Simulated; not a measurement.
# The Hf2NOS MXene monolayer between two gates, part 3 of 4

How does the Hf2NOS MXene monolayer take up charge from its gate?

Plane-wave DFT, PBE-D3(BJ), built-in PAW.

So far. Step 8 (Gated layer, added electrons -11×10¹³ per cm², start …): Against the uncharged case this takes -4.32 V.

## Step 9: Gated layer, added electrons 2×10¹³ per cm²

The input, input.yaml:

```yaml
crystal:
  lattice:
    - [3.2892523702, 0.0, 0.0]
    - [-1.6446261851, 2.848576112, 0.0]
    - [0.0, 0.0, 40.7705263561]
  atoms:
    - { symbol: S, position: [0.3333333333, 0.6666666667, 0.4365898994] }
    - { symbol: Hf, position: [0.6666666667, 0.3333333333, 0.4755757435] }
    - { symbol: "N", position: [0.0, 0.0, 0.5086890184] }
    - { symbol: Hf, position: [0.3333333333, 0.6666666667, 0.5400444534] }
    - { symbol: O, position: [0.6666666667, 0.3333333333, 0.5634101006] }
  periodic: [true, true, false]
  symmetry: { detect: true }
total_charge: -0.01874
kpoints:
  mp_grid: { grid: [54, 54, 1] }
  band_path:
    path: [[0, 0, 0], [0.5, 0, 0], [0.33333333, 0.33333333, 0], [0, 0, 0]]
    npoints: 16
hamiltonian:
  xc: pbe
  dispersion: d3bj
scf:
  occupations: { method: fermi_dirac, width: 0.02585 }
  convergence: { dr2_threshold: 1.0e-10 }
output:
  forces: true
  eigenvalues: true
  dos: { projected: true, e_range: [-3, 3], de: 0.01 }
  write_potential: true
  write_density: true
  volumetric_format: npy
  elf: true
external_charges:
  - { charge: 0, barrier: 10, axis: 3, height: 26.471, sigma: 0.25 }
  - { charge: 0.00937, axis: 3, height: 27.971, sigma: 0.5 }
  - { charge: 0, barrier: 10, axis: 3, height: 14.3, sigma: 0.25 }
  - { charge: 0.00937, axis: 3, height: 12.8, sigma: 0.5 }
```

The run is started by

```
dft run input.yaml --threads 4 --pin off --max-ram 12288MiB --backend cpu --events-out ev --progress --plain --runs-dir out
```

Numbers of over 12 decimals in the logs are rounded to 6 here.

Log:

```text
[...]
Crystal: 5 atoms, lattice volume = 382.007 Å³
Basis set: ecut = 420 eV, 7589 PW (Γ), exchange–correlation on 48×48×576 points (8 copies of the dense FFT grid, shifted against one another)
Bands: 42, of which v1, the nominal top of the filled ones, is band 35 counted from 1 (34 counted from 0)
Symmetry: 6 space group operations
[...]
k-points: 271 of 2916 (time reversal used)
[...]
--- Band table (eV; the first three rows and the last of 271) ---
  k-point 0: bands = [... 31 lower, -7.0132, -5.2401, -5.2401, -3.4634, -3.4297, -3.4297, -2.3316, -1.5467, ... 3 higher]
  k-point 1: bands = [... 31 lower, -7.0053, -5.2675, -5.2498, -3.4842, -3.4144, -3.4016, -2.3221, -1.5510, ... 3 higher]
  k-point 2: bands = [... 31 lower, -6.9868, -5.3440, -5.2776, -3.5238, -3.3701, -3.3439, -2.2945, -1.5630, ... 3 higher]
  k-point 270: bands = [... 31 lower, -8.6192, -7.6759, -7.1823, -2.8942, -2.6144, -1.9518, -0.9832, -0.7430, ... 3 higher]
[key lines of the parts left out:]
SCF converged after 13 iterations
Free energy (F): -33305.084858 eV
Fermi energy:    -4.135156 eV
```

Wall time 3.9 min (4 threads of Arm Neoverse V1, shared host); peak memory 2.8 GiB.

The density of states has structure finer than the step of the table below, so its rows give means over 0.1 eV, whole bins alone (the curve runs from -3 to 1.99 eV). Peaks (eV: height): -2.86: 9.43, -1.89: 3.32, 0.34: 2.00, 0.80: 2.54, 1.86: 6.20.

The density of states by energy, zero at the Fermi level; means over each step:

energy (eV), density of states (states/eV a cell) and a bar:
```
     -2.9       5.59 ##############################
     -2.8       2.83 ##############
     -2.7       1.70 ########
     -2.6       1.61 ########
     -2.5       1.58 #######
     -2.4       1.59 ########
     -2.3       1.62 ########
     -2.2       1.68 ########
     -2.1       1.78 #########
     -2.0       1.99 ##########
     -1.9       2.59 #############
     -1.8       1.76 ########
     -1.7       1.32 ######
     -1.6       1.03 ####
     -1.5       0.79 ###
     -1.4       0.62 ##
     -1.3       0.50 #
     -1.2       0.41 #
     -1.1       0.25 
     -1.0       0.78 ###
     -0.9       0.79 ###
     -0.8       0.83 ###
     -0.7       0.87 ###
     -0.6       0.92 ####
     -0.5       0.97 ####
     -0.4       1.01 ####
     -0.3       1.06 #####
     -0.2       1.10 #####
     -0.1       1.14 #####
      0.0       1.19 #####
      0.1       1.26 ######
      0.2       1.35 ######
      0.3       1.65 ########
      0.4       1.36 ######
      0.5       1.09 #####
      0.6       0.87 ###
      0.7       1.11 #####
      0.8       2.03 ##########
      0.9       1.56 #######
      1.0       1.43 #######
      1.1       1.38 ######
      1.2       1.34 ######
      1.3       1.27 ######
      1.4       1.33 ######
      1.5       1.55 #######
      1.6       1.52 #######
      1.7       1.50 #######
      1.8       3.57 ###################
      1.9       3.29 #################
```

Against the uncharged case this takes +0.78 V.

## Step 10: Gated layer, added electrons 6×10¹³ per cm²

input.yaml: that of step 9 with these lines changed.

```diff
@@ -13,3 +13,3 @@
   symmetry: { detect: true }
-total_charge: -0.01874
+total_charge: -0.056218
 kpoints:
@@ -35,4 +35,4 @@
   - { charge: 0, barrier: 10, axis: 3, height: 26.471, sigma: 0.25 }
-  - { charge: 0.00937, axis: 3, height: 27.971, sigma: 0.5 }
+  - { charge: 0.028109, axis: 3, height: 27.971, sigma: 0.5 }
   - { charge: 0, barrier: 10, axis: 3, height: 14.3, sigma: 0.25 }
-  - { charge: 0.00937, axis: 3, height: 12.8, sigma: 0.5 }
+  - { charge: 0.028109, axis: 3, height: 12.8, sigma: 0.5 }
```

Log:

```text
[...]
Crystal: 5 atoms, lattice volume = 382.007 Å³
Basis set: ecut = 420 eV, 7589 PW (Γ), exchange–correlation on 48×48×576 points (8 copies of the dense FFT grid, shifted against one another)
Bands: 42, of which v1, the nominal top of the filled ones, is band 35 counted from 1 (34 counted from 0)
Symmetry: 6 space group operations
[...]
k-points: 271 of 2916 (time reversal used)
[...]
--- Band table (eV; the first three rows and the last of 271) ---
  k-point 0: bands = [... 31 lower, -5.5291, -3.7260, -3.7260, -1.9465, -1.9037, -1.9037, -0.8725, -0.0249, ... 3 higher]
  k-point 1: bands = [... 31 lower, -5.5206, -3.7535, -3.7356, -1.9656, -1.8885, -1.8775, -0.8624, -0.0324, ... 3 higher]
  k-point 2: bands = [... 31 lower, -5.5007, -3.8304, -3.7633, -2.0048, -1.8445, -1.8206, -0.8329, -0.0527, ... 3 higher]
  k-point 270: bands = [... 31 lower, -7.1499, -6.1732, -5.6921, -1.3817, -1.0998, -0.4275, 0.5167, 0.7658, ... 3 higher]
[key lines of the parts left out:]
SCF converged after 14 iterations
Free energy (F): -33305.214681 eV
Fermi energy:    -2.590461 eV
```

It took 4.1 min on 4 threads; peak memory 2.8 GiB; 17 min of CPU time.

The density of states has structure finer than the step of the table below, so its rows give means over 0.1 eV, whole bins alone (the curve runs from -3 to 1.99 eV). Peaks (eV: height): -2.91: 9.68, -1.93: 3.35, 0.31: 2.07, 0.77: 2.60, 1.81: 5.22.

Density of states against energy, zero at the Fermi level; means over each step:

```tsv
energy (eV)	density of states (states/eV a cell)
-2.9	5.33
-2.8	1.80
-2.7	1.62
-2.6	1.57
-2.5	1.56
-2.4	1.58
-2.3	1.62
-2.2	1.69
-2.1	1.81
-2.0	2.11
-1.9	2.43
-1.8	1.57
-1.7	1.21
-1.6	0.938
-1.5	0.729
-1.4	0.576
-1.3	0.466
-1.2	0.381
-1.1	0.433
-1.0	0.774
-0.9	0.801
-0.8	0.841
-0.7	0.884
-0.6	0.931
-0.5	0.977
-0.4	1.02
-0.3	1.07
-0.2	1.11
-0.1	1.15
0.0	1.21
0.1	1.27
0.2	1.38
0.3	1.68
0.4	1.26
0.5	1.04
0.6	0.788
0.7	1.38
0.8	1.94
0.9	1.53
1.0	1.41
1.1	1.37
1.2	1.30
1.3	1.29
1.4	1.36
1.5	1.61
1.6	1.50
1.7	1.96
1.8	4.09
1.9	2.42
```

Against the uncharged case this takes +2.32 V.

## Step 11: The series together

This step: plane-wave DFT, PBE-D3(BJ), built-in PAW; charging by gates.

The potential behind each gate is read from every run and counted from the uncharged case.

Voltage on the gate against the layer's Fermi level, from the uncharged case, mean of the two gates. Table of gate voltage by added electrons:

```tsv
added electrons (10¹³ per cm²)	gate voltage (V)
-11.00	-4.32
-7.00	-2.74
-4.00	-1.56
-2.00	-0.779
-1.00	-0.389
0.00	0
2.00	0.776
6.00	2.32
```

Charge step over voltage step between neighbouring densities. The total capacitance by added electrons:

```tsv
added electrons (10¹³ per cm²)	total capacitance (µF/cm²)
-9.00	4.06
-5.50	4.08
-3.00	4.10
-1.50	4.11
-0.50	4.12
1.00	4.13
4.00	4.15
```

By hand: 10¹³ electrons per cm² are 0.001 e/Å², which by Gauss's law end a field of 0.181 V/Å. At 11×10¹³ holes per cm², shared by two gates, the field towards a gate is 0.995 V/Å, which over the 5 Å from the outer atoms would drop 4.98 V; the run needs 4.32 V.

## Step 12: Relaxing the charged layer, added electrons 6×10¹³ per cm²

This step: plane-wave DFT, PBE-D3(BJ), built-in PAW.

The charge changes the bonds and the gates pull on the outer atoms, so the atoms are relaxed, with one height held.

input.yaml, the sections that differ from step 10:

```yaml
kpoints:
  mp_grid: { grid: [18, 18, 1] }
scf:
  occupations: { method: fermi_dirac, width: 0.05 }
  convergence: { dr2_threshold: 1.0e-09 }
relax:
  f_tol: 0.003
  max_steps: 50
  constraints: [{ site: 2, fix: z }]
output:
  write_potential: true
  write_density: true
  volumetric_format: npy
# crystal, total_charge, hamiltonian, external_charges: as in step 10
```

Log:

```text
[...]
Crystal: 5 atoms, lattice volume = 382.007 Å³
Basis set: ecut = 420 eV, 7589 PW (Γ), exchange–correlation on 48×48×576 points (8 copies of the dense FFT grid, shifted against one another)
Bands: 42, of which v1, the nominal top of the filled ones, is band 35 counted from 1 (34 counted from 0)
Symmetry: 6 space group operations
[...]
k-points: 37 of 324 (time reversal used)
[...]
SCF iter   1: F=—  HF=-33309.573608 eV  |F-HF|=—  |Δ(HF+E_count)|=         —  Δρ=5.79e-2  dr2=1.61e1  ethr=3.10e-3  ⟨swp⟩=13.9  Hψ=11487  notcnv=0  defer=5
[...]
SCF iter  14: F=-33305.216531 eV  HF=-33305.216531 eV  |F-HF|=1.73e-9  |Δ(HF+E_count)|=   9.02e-9  Δρ=1.28e-7  dr2=1.65e-10  ethr=1.45e-12  ⟨swp⟩=13.0  Hψ=14527  notcnv=0
SCF 1 converged in 14 iterations: F = -33305.216531 eV  dr2 = 1.65e-10
[...]
relax step   1: F+E_penalty+E_count = -33305.21653103 eV  Δ(F+E_penalty+E_count) = +0.000e0 eV  max|allowed force component| = 3.395e-1 eV/Å  Δτ_max = 0.0000 Å  (14 SCF iters, accepted)
[...]
SCF iter   9: F=-33305.218300 eV  HF=-33305.218300 eV  |F-HF|=1.00e-8  |Δ(HF+E_count)|=   3.33e-8  Δρ=2.35e-7  dr2=3.41e-10  ethr=1.45e-12  ⟨swp⟩=14.6  Hψ=16719  notcnv=0
SCF 2 converged in 9 iterations: F = -33305.218300 eV  dr2 = 3.41e-10
relax step   2: F+E_penalty+E_count = -33305.21829995 eV  Δ(F+E_penalty+E_count) = -1.769e-3 eV  max|allowed force component| = 2.066e-1 eV/Å  Δτ_max = 0.0135 Å  (9 SCF iters, accepted)
SCF iter   1: F=—  HF=-33305.219576 eV  |F-HF|=—  |Δ(HF+E_count)|=         —  Δρ=3.28e-4  dr2=1.13e-3  ethr=4.45e-5  ⟨swp⟩=2.9  Hψ=2720  notcnv=0  defer=75
[...]
SCF iter   8: F=-33305.219339 eV  HF=-33305.219339 eV  |F-HF|=2.36e-9  |Δ(HF+E_count)|=   1.64e-8  Δρ=2.37e-7  dr2=2.27e-10  ethr=1.45e-12  ⟨swp⟩=14.7  Hψ=16727  notcnv=0
SCF 3 converged in 8 iterations: F = -33305.219339 eV  dr2 = 2.27e-10
relax step   3: F+E_penalty+E_count = -33305.21933867 eV  Δ(F+E_penalty+E_count) = -1.039e-3 eV  max|allowed force component| = 8.670e-3 eV/Å  Δτ_max = 0.0079 Å  (8 SCF iters, accepted)
[...]
relax step   4: F+E_penalty+E_count = -33305.21934826 eV  Δ(F+E_penalty+E_count) = -9.595e-6 eV  max|allowed force component| = 3.735e-3 eV/Å  Δτ_max = 0.0013 Å  (6 SCF iters, accepted)
SCF iter   1: F=—  HF=-33305.219369 eV  |F-HF|=—  |Δ(HF+E_count)|=         —  Δρ=6.59e-6  dr2=6.20e-7  ethr=7.36e-9  ⟨swp⟩=2.1  Hψ=2521  notcnv=0  defer=75
[...]
SCF iter   4: F=-33305.219349 eV  HF=-33305.219349 eV  |F-HF|=8.68e-9  |Δ(HF+E_count)|=   3.16e-8  Δρ=2.75e-7  dr2=4.02e-10  ethr=1.45e-12  ⟨swp⟩=15.9  Hψ=17858  notcnv=0
SCF 5 converged in 4 iterations: F = -33305.219349 eV  dr2 = 4.02e-10
relax step   5: F+E_penalty+E_count = -33305.21934880 eV  Δ(F+E_penalty+E_count) = -5.317e-7 eV  max|allowed force component| = 6.531e-5 eV/Å  Δτ_max = 0.0003 Å  (4 SCF iters, accepted)
[...]
the band table was solved once a step of the walk had ended and its energy, with any forces and stress, was formed, with the checks that follow a solve (11819 applications of the Hamiltonian). They found nothing against the state; the energy, forces and stress were not computed again (output.eigenvalues in the input reference)
[...]
SCF converged after 4 iterations
Free energy (F): -33305.219349 eV
[...]
Internal energy: -33305.206901 eV  (E = F + TS)
E sigma→0 (E₀):  -33305.213125 eV
Entropy (-TS):   -0.012448 eV (-2.490 meV/atom)
Fermi energy:    -2.695324 eV
[...]
--- Forces (eV/Å), atoms and charges each counted from 1 ---
  atom   1  S      0.00000000    -0.00000000    -0.00003457
  atom   2  Hf    -0.00000000     0.00000000    -0.00006531
  atom   3  N     -0.00000000     0.00000000     0.00309109
  atom   4  Hf    -0.00000000     0.00000000    -0.00005891
  atom   5  O      0.00000000     0.00000000     0.00003807
  external charge   1     0.00000000     0.00000000     0.00156136
  external charge   2     0.00000000     0.00000000    -0.00762844
  external charge   3     0.00000000     0.00000000    -0.00453692
  external charge   4     0.00000000     0.00000000     0.00762827
  max |Σ_I F_I| component, the external charges' with the atoms': 5.37e-6 eV/Å
--- Band table (eV; the first three rows and the last of 37) ---
  k-point 0: bands = [... 31 lower, -5.5956, -3.7926, -3.7926, -2.0254, -1.9937, -1.9937, -0.9313, -0.0792, ... 3 higher]
  k-point 1: bands = [... 31 lower, -5.5497, -4.0102, -3.8719, -2.1436, -1.8661, -1.8326, -0.8431, -0.1249, ... 3 higher]
  k-point 2: bands = [... 31 lower, -5.6326, -4.4131, -4.0407, -2.3996, -1.5657, -1.5588, -0.6381, -0.1735, ... 3 higher]
  k-point 36: bands = [... 31 lower, -7.1623, -6.2533, -5.7739, -1.4686, -1.1436, -0.5427, 0.4893, 0.7128, ... 3 higher]
--- Relaxed structure (5 steps of the walk, 5 accepted, 0 SCFs on fresh bases) ---
  F+E_penalty+E_count = -33305.21934880 eV   max|allowed force component| = 6.531e-5 eV/Å
  cell:  # Å, volume = 382.0070 Å³
    - [3.289252, 0.0, 0.0]
    - [-1.644626, 2.848576, 0.0]
    - [0.0, 0.0, 40.7705263561]
  atoms:
    - { symbol: S, position: [0.333333, 0.666667, 0.436580] }
    - { symbol: Hf, position: [0.666667, 0.333333, 0.475683] }
    - { symbol: N, position: [0, 0, 0.5086890184] }
    - { symbol: Hf, position: [0.333333, 0.666667, 0.539894] }
    - { symbol: O, position: [0.666667, 0.333333, 0.563707] }
```

It took 89 s on 4 threads; peak memory 0.98 GiB; 5.8 min of CPU time.

Step by step:

```tsv
step	energy less that of the first step (eV)	largest force component (eV/Å)
1	0.0000	0.3395
2	-0.0018	0.2066
3	-0.0028	0.0087
4	-0.0028	0.0037
5	-0.0028	0.0001
```

Forces are held to the 6 operations that the run works with; a distortion that breaks them can't arise in this run.

The atoms that moved most (Å):

```tsv
atom	dx	dy	dz	length
O5	0.000	0.000	0.012	0.012
Hf4	0.000	0.000	-0.006	0.006
```

Final coordinates:

```xyz
5
Lattice="3.2893 0.0000 0.0000 -1.6446 2.8486 0.0000 0.0000 0.0000 40.7705" Properties=species:S:1:pos:R:3
S     0.0000    1.8991   17.7996
Hf    1.6446    0.9495   19.3938
N     0.0000    0.0000   20.7395
Hf    0.0000    1.8991   22.0118
O     1.6446    0.9495   22.9826
```

This step gave:

| Quantity | Value |
| --- | --- |
| energy at zero smearing | -33305.2131 eV |
| potential beyond the upper barrier and gate, less the barrier, from the Fermi level | 2.155 eV |

The relaxation took 5 steps and lowered the energy by 0.0028 eV; the largest force on the free atoms ends at 6.5e-5 eV/Å.

## Step 13: Relaxing the charged layer, added electrons 2×10¹³ per cm²

input.yaml: that of step 12 with these lines changed.

```diff
@@ -13,3 +13,3 @@
   symmetry: { detect: true }
-total_charge: -0.056218
+total_charge: -0.01874
 kpoints:
@@ -28,5 +28,5 @@
   - { charge: 0, barrier: 10, axis: 3, height: 26.471, sigma: 0.25 }
-  - { charge: 0.028109, axis: 3, height: 27.971, sigma: 0.5 }
+  - { charge: 0.00937, axis: 3, height: 27.971, sigma: 0.5 }
   - { charge: 0, barrier: 10, axis: 3, height: 14.3, sigma: 0.25 }
-  - { charge: 0.028109, axis: 3, height: 12.8, sigma: 0.5 }
+  - { charge: 0.00937, axis: 3, height: 12.8, sigma: 0.5 }
 output:
```

Log:

```text
[...]
Crystal: 5 atoms, lattice volume = 382.007 Å³
Basis set: ecut = 420 eV, 7589 PW (Γ), exchange–correlation on 48×48×576 points (8 copies of the dense FFT grid, shifted against one another)
Bands: 42, of which v1, the nominal top of the filled ones, is band 35 counted from 1 (34 counted from 0)
Symmetry: 6 space group operations
[...]
k-points: 37 of 324 (time reversal used)
[...]
SCF iter   1: F=—  HF=-33309.445815 eV  |F-HF|=—  |Δ(HF+E_count)|=         —  Δρ=5.80e-2  dr2=1.61e1  ethr=3.10e-3  ⟨swp⟩=14.2  Hψ=11628  notcnv=0  defer=5
[...]
SCF iter  13: F=-33305.086653 eV  HF=-33305.086653 eV  |F-HF|=2.15e-9  |Δ(HF+E_count)|=   2.56e-8  Δρ=1.93e-7  dr2=3.63e-10  ethr=1.45e-12  ⟨swp⟩=15.1  Hψ=17326  notcnv=0
SCF 1 converged in 13 iterations: F = -33305.086653 eV  dr2 = 3.63e-10
[...]
relax step   1: F+E_penalty+E_count = -33305.08665325 eV  Δ(F+E_penalty+E_count) = +0.000e0 eV  max|allowed force component| = 1.177e-1 eV/Å  Δτ_max = 0.0000 Å  (13 SCF iters, accepted)
[...]
SCF iter   8: F=-33305.086847 eV  HF=-33305.086847 eV  |F-HF|=1.28e-8  |Δ(HF+E_count)|=   7.25e-8  Δρ=2.80e-7  dr2=2.35e-10  ethr=1.45e-12  ⟨swp⟩=15.2  Hψ=17523  notcnv=0
SCF 2 converged in 8 iterations: F = -33305.086847 eV  dr2 = 2.35e-10
relax step   2: F+E_penalty+E_count = -33305.08684663 eV  Δ(F+E_penalty+E_count) = -1.934e-4 eV  max|allowed force component| = 7.366e-2 eV/Å  Δτ_max = 0.0048 Å  (8 SCF iters, accepted)
SCF iter   1: F=—  HF=-33305.087033 eV  |F-HF|=—  |Δ(HF+E_count)|=         —  Δρ=1.25e-4  dr2=1.62e-4  ethr=6.04e-6  ⟨swp⟩=2.3  Hψ=2666  notcnv=0  defer=76
[...]
SCF iter   7: F=-33305.086982 eV  HF=-33305.086982 eV  |F-HF|=2.79e-9  |Δ(HF+E_count)|=   7.73e-9  Δρ=1.44e-7  dr2=1.44e-10  ethr=1.45e-12  ⟨swp⟩=14.9  Hψ=16883  notcnv=0
SCF 3 converged in 7 iterations: F = -33305.086982 eV  dr2 = 1.44e-10
relax step   3: F+E_penalty+E_count = -33305.08698221 eV  Δ(F+E_penalty+E_count) = -1.356e-4 eV  max|allowed force component| = 3.367e-3 eV/Å  Δτ_max = 0.0028 Å  (7 SCF iters, accepted)
SCF iter   1: F=—  HF=-33305.087007 eV  |F-HF|=—  |Δ(HF+E_count)|=         —  Δρ=1.86e-5  dr2=3.35e-6  ethr=5.68e-8  ⟨swp⟩=2.1  Hψ=2520  notcnv=0  defer=75
[...]
SCF iter   5: F=-33305.086983 eV  HF=-33305.086983 eV  |F-HF|=8.37e-9  |Δ(HF+E_count)|=   3.32e-8  Δρ=2.25e-7  dr2=2.65e-10  ethr=1.45e-12  ⟨swp⟩=15.6  Hψ=17728  notcnv=0
SCF 4 converged in 5 iterations: F = -33305.086983 eV  dr2 = 2.65e-10
relax step   4: F+E_penalty+E_count = -33305.08698339 eV  Δ(F+E_penalty+E_count) = -1.186e-6 eV  max|allowed force component| = 1.861e-3 eV/Å  Δτ_max = 0.0005 Å  (5 SCF iters, accepted)
[...]
SCF converged after 5 iterations
Free energy (F): -33305.086983 eV
[...]
Internal energy: -33305.074262 eV  (E = F + TS)
E sigma→0 (E₀):  -33305.080623 eV
Entropy (-TS):   -0.012721 eV (-2.544 meV/atom)
Fermi energy:    -4.165890 eV
[...]
--- Forces (eV/Å), atoms and charges each counted from 1 ---
  atom   1  S      0.00000000    -0.00000000    -0.00186104
  atom   2  Hf    -0.00000000    -0.00000000     0.00158948
  atom   3  N     -0.00000000     0.00000000     0.00251274
  atom   4  Hf    -0.00000000    -0.00000000    -0.00024922
  atom   5  O     -0.00000000     0.00000000     0.00042758
  external charge   1     0.00000000     0.00000000     0.00119586
  external charge   2     0.00000000     0.00000000    -0.00084745
  external charge   3     0.00000000     0.00000000    -0.00362368
  external charge   4     0.00000000     0.00000000     0.00084743
  max |Σ_I F_I| component, the external charges' with the atoms': 8.31e-6 eV/Å
--- Band table (eV; the first three rows and the last of 37) ---
  k-point 0: bands = [... 31 lower, -7.0353, -5.2646, -5.2646, -3.4884, -3.4590, -3.4590, -2.3511, -1.5636, ... 3 higher]
  k-point 1: bands = [... 31 lower, -6.9923, -5.4805, -5.3443, -3.6060, -3.3303, -3.2957, -2.2694, -1.5944, ... 3 higher]
  k-point 2: bands = [... 31 lower, -7.0815, -5.8766, -5.5136, -3.8591, -3.0283, -3.0188, -2.0807, -1.6198, ... 3 higher]
  k-point 36: bands = [... 31 lower, -8.6223, -7.7040, -7.2114, -2.9220, -2.6269, -1.9901, -0.9905, -0.7590, ... 3 higher]
--- Relaxed structure (4 steps of the walk, 4 accepted, 0 SCFs on fresh bases) ---
  F+E_penalty+E_count = -33305.08698339 eV   max|allowed force component| = 1.861e-3 eV/Å
  cell:  # Å, volume = 382.0070 Å³
    - [3.289252, 0.0, 0.0]
    - [-1.644626, 2.848576, 0.0]
    - [0.0, 0.0, 40.7705263561]
  atoms:
    - { symbol: S, position: [0.333333, 0.666667, 0.436603] }
    - { symbol: Hf, position: [0.666667, 0.333333, 0.475617] }
    - { symbol: N, position: [0, 0, 0.5086890184] }
    - { symbol: Hf, position: [0.333333, 0.666667, 0.539993] }
    - { symbol: O, position: [0.666667, 0.333333, 0.563511] }
```

The job ended after 72 s (4 threads; peak memory 0.97 GiB).

Hardly anything moved in the relaxation; the energy changed by under 0.2 meV an atom.

This step gave:

* energy at zero smearing: -33305.0806 eV
* potential beyond the upper barrier and gate, less the barrier, from the Fermi level: 3.653 eV

The relaxation took 4 steps and lowered the energy by 3.3e-4 eV; the largest force on the free atoms ends at 0.0019 eV/Å.

[end of part 3 of 4]

[Logs are printed without paths, hosts, clocks, repeated set-up lines and the standing remarks that a program may print on its own settings, such as how far it seeks lower states.]

[Hosts, paths, dates, database ids (printed as entryN), source tags and the programs' standing remarks are cut or masked in the printed files.]

[Maps of the electrostatic potential energy from the program leave out the sawtooth potential of an applied field or a dipole correction, so their vacuum need not be flat; planar profiles and work functions include it.]

[The density of states shown here was stored with 400 of the rows of the run's finer table, so its peaks can read low, often by over a quarter, or be missed, and its means over a window can be off by a tenth or more.]
